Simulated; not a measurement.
Records of electronic-structure calculations.

### BN (model cell, started as CsCl type): phonons and vibrational spectra

It takes space group Pm-3m (No. 221, cubic). The conventional cell has a = 2.300 Å, b = 2.300 Å, c = 2.300 Å, α = 90.00°, β = 90.00°, γ = 90.00°. Nearest to B lie 8 N at 1.99 Å. Nearest to N lie 8 B at 1.99 Å. Farther neighbours and most contacts between anions are not listed.

```xyz
2
Lattice="2.3002 0.0000 0.0000 0.0000 2.3002 0.0000 0.0000 0.0000 2.3002" Properties=species:S:1:pos:R:3 pbc="T T T"
B     0.0000    0.0000    0.0000
N     1.1501    1.1501    1.1501
```

```yaml
method: DFT PBEsol, scalar-relativistic, plane waves, PAW; PAW set soft_1
program: unnamed code
settings_of_one_run: cutoff 420 eV, 20×20×20 k-mesh, 4×4×4 q-mesh, Methfessel-Paxton occupations, smearing width 0.2 eV, PAW set soft 1
cost: 2 runs, 1.7 min in all on 4 threads of Intel Xeon Platinum 8375C at 2.90GHz (Ice Lake), shared host (the runs of this entry)
notes: The structure was built from a prototype and need not be the compound’s stable phase. The program’s warnings: vibrations at or below zero. With no gap, or one that is small against the smearing, the frequencies hang on the k mesh and the smearing, most of all near Kohn anomalies. The PAW files were made for PBE and serve the other functionals too. The starting cell was built on a prototype and not taken from a measurement, so the phase need not exist. These are harmonic frequencies at zero temperature: anharmonic shifts, linewidths and thermal expansion are left out.
space_group_within_0p01_a: Pm-3m
volume_per_atom: 6.09 Å³
electronic_character: no gap on this mesh
highest_optical_mode_at_the_zone_centre_no_lo_to_term: -777 cm⁻¹
lowest_optical_zone_centre_mode: -777 cm⁻¹
lowest_mode_on_the_q_mesh_acoustic_modes_at_gamma_apart: -1311 cm⁻¹
highest_frequency_on_the_path_or_at_a_solved_wavevector: 503 cm⁻¹
imaginary_modes_on_the_4x4x4_q_mesh: yes
```

Modes are clearly imaginary (beyond 10i cm⁻¹) at 10 of the 10 irreducible wavevectors, most at q = (0, -0.5, -0.5) (1311.2i cm⁻¹), so this structure is not a minimum of the energy. The optical modes at Γ form one degenerate level at -777 cm⁻¹ (negative means imaginary).

[Logs are printed without paths, hosts, clocks, repeated set-up lines and the standing remarks that a program may print on its own settings, such as how far it seeks lower states.]

[Hosts, paths, dates, database ids (printed as entryN), source tags and the programs' standing remarks are cut or masked in the printed files.]
